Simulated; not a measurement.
# Anchor groups on (CH=CH)4 between Au (111), adatom

How much does the anchor group change the conductance?

How it was computed: unnamed code, plane waves with PAW datasets, PBE, no spin-orbit coupling. The bridge and the tips are relaxed, the rest of the electrodes held; T(E) comes from matching to semi-infinite leads, and G is the program's own average at 300 K. Faces are 3×3 cells of 47 to 74 metal atoms in all. The error column is the largest term of the program's estimate.

Results:

| ends | G (G₀) | error term of G (%) |
| --- | --- | --- |
| amine ends | 0.056 | 36 |
| isocyanide ends | 0.083 | 54 |
| nitrile ends | 0.12 | 186 |
| direct metal-carbon ends | 0.12 | 55 |
| thiolate ends | 0.68 | 54 |

**Reading.** The conductance runs from 0.056 G₀ (amine ends) to 0.68 G₀ (thiolate ends), a factor of 12.

**Limits.** One built geometry a row, whose anchor torsions and contact lengths can move G severalfold; rows with an error term over 50 % are rough, and junctions over 400 %, saturated chains with a gauche kink, phenylene ethynylenes twisted by over 30°, acetylide ends, chain electrodes and runs without the program's own G are left out. Semilocal functionals put frontier levels too near the Fermi level, so values are too high as a rule, most of all where a resonance reaches the Fermi level. No row is spin-polarised. Runs on some systems are kept out of this data set and are not in the table, so it may lack members of the series.

Wall times in the study that this comes from, which may hold more runs than are used here (SCF, transmission and DOS, PBE, k-mesh 4×4×1, cutoff 420 eV), all on 1 × NVIDIA GB200 (shared by up to 2 runs) with 16 threads of Arm Neoverse V2, shared host:

| formula | atoms | wall time |
| --- | --- | --- |
| H6Au37C4N | 96 | 3.6 min |
| H4Au37C5N | 94 | 3.4 min |
| H8Au47C10N2 | 67 | 3.7 min |
| H4Au37C4 | 90 | 2.9 min |
| H4Au37C4S | 92 | 2.9 min |
